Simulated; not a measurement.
Records of electronic-structure calculations.

### Bi5.1O65.8Te29.1 (158 atoms) in the fluid state

The cell holds 158 atoms: 8 Bi, 104 O and 46 Te. Cell: a = 13.901 Å, b = 13.901 Å, c = 13.901 Å, α = 90.0°, β = 90.0°, γ = 90.0°. 158 atoms (8 Bi, 104 O, 46 Te) packed at random in a cube at 5.69 g/cm^3 and pushed apart as soft spheres, cations and anions kept from their own kind; a start for melting by ab initio MD, not an equilibrated structure. The density is a measured one.

```
method                                                                          : Kohn-Sham DFT, PBE+D3(BJ), PAW (set soft_2), plane waves
program                                                                         : unnamed code
settings of one run                                                             : cutoff 420 eV, 1×1×1 k-mesh, Fermi-Dirac occupations, smearing width 0.155 eV, threads 32, outputs asked (forces), repeats 1×1×1, PAW set soft 2
cost                                                                            : 3 runs, 8.2 min in all on 1 × NVIDIA GB200 with 32 threads of Arm Neoverse V2, shared host (the runs of this entry)
notes                                                                           : One k-point samples the zone, so gaps and level spacings can miss the band edges. Only the Γ point is sampled, in a cell whose shortest periodic width is 14 Å. The levels lack spin–orbit coupling, which is large for the heavy elements here.
mean temperature, second half (liquid at 1350 K)                                : 1372 K
temperature swing, second half (liquid at 1350 K)                               : 104.9 K
mean pressure, second half (liquid at 1350 K)                                   : 2.619 GPa
slope of the conserved energy against time, by least squares (liquid at 1350 K) : -0.6698 meV/atom/ps
wall time of the 3 DFT runs                                                     : 8.2 min
```

Melting at 1800 K: by the end of the lags followed (0.26 ps), the least mobile element has a mean square displacement of 0.91 Å², too little over such short lags to show that the memory of the start is lost. Melting at 1800 K: the mean temperature of 2115 K lies well off the 1800 K of the input, so the thermostat hasn't yet brought the run to equilibrium.

[Logs are printed without paths, hosts, clocks, repeated set-up lines and the standing remarks that a program may print on its own settings, such as how far it seeks lower states.]

[Hosts, paths, dates, database ids (printed as entryN), source tags and the programs' standing remarks are cut or masked in the printed files.]
